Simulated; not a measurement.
# Calculated records

```json
{"subject": "The stack of graphene under Cl-CC-Cl chair, shifted by two thirds of the diagonal under a gate", "lattice_ang": [[2.6869, 0.0, 0.0], [-1.3434, 2.3269, 0.0], [0.0, 0.0, 44.4905]], "atoms": [["C", 0.6667, 0.3333, 0.4192], ["C", 0.3333, 0.6667, 0.4192], ["Cl", 0.3333, 0.6667, 0.491], ["C", 0.3333, 0.6667, 0.5303], ["C", 1.0, 1.0, 0.5413], ["Cl", 1.0, 1.0, 0.5808]], "method": "plane-wave DFT, PBE-D3(BJ), built-in PAW (and 1 further level or step)", "program": "unnamed code", "settings_of_one_run": "cutoff 420 eV, 114×114×1 k-mesh, Fermi-Dirac occupations, smearing width 0.02585 eV, 2 layers, gates one, above, added electrons 0, PAW set soft 2, distance from the layer to a gate 4 Å", "cost": "12 runs, 55 min in all on 4 threads of Arm Neoverse V1, shared host (the runs of this entry)", "notes": "The program’s warnings: xc potential rough in thin density.", "results": {"gap_with_uncharged_gates": "none", "gate_voltage_at_6x1e13_holes_per_cm2": "-3.56 V", "gate_voltage_at_6x1e13_electrons_per_cm2": "+3.46 V", "total_capacitance_near_4x1e13_holes_per_cm2": "2.70 µF/cm²"}}
```

[Logs are printed without paths, hosts, clocks, repeated set-up lines and the standing remarks that a program may print on its own settings, such as how far it seeks lower states.]

[Hosts, paths, dates, database ids (printed as entryN), source tags and the programs' standing remarks are cut or masked in the printed files.]

[Maps of the electrostatic potential energy from the program leave out the sawtooth potential of an applied field or a dipole correction, so their vacuum need not be flat; planar profiles and work functions include it.]
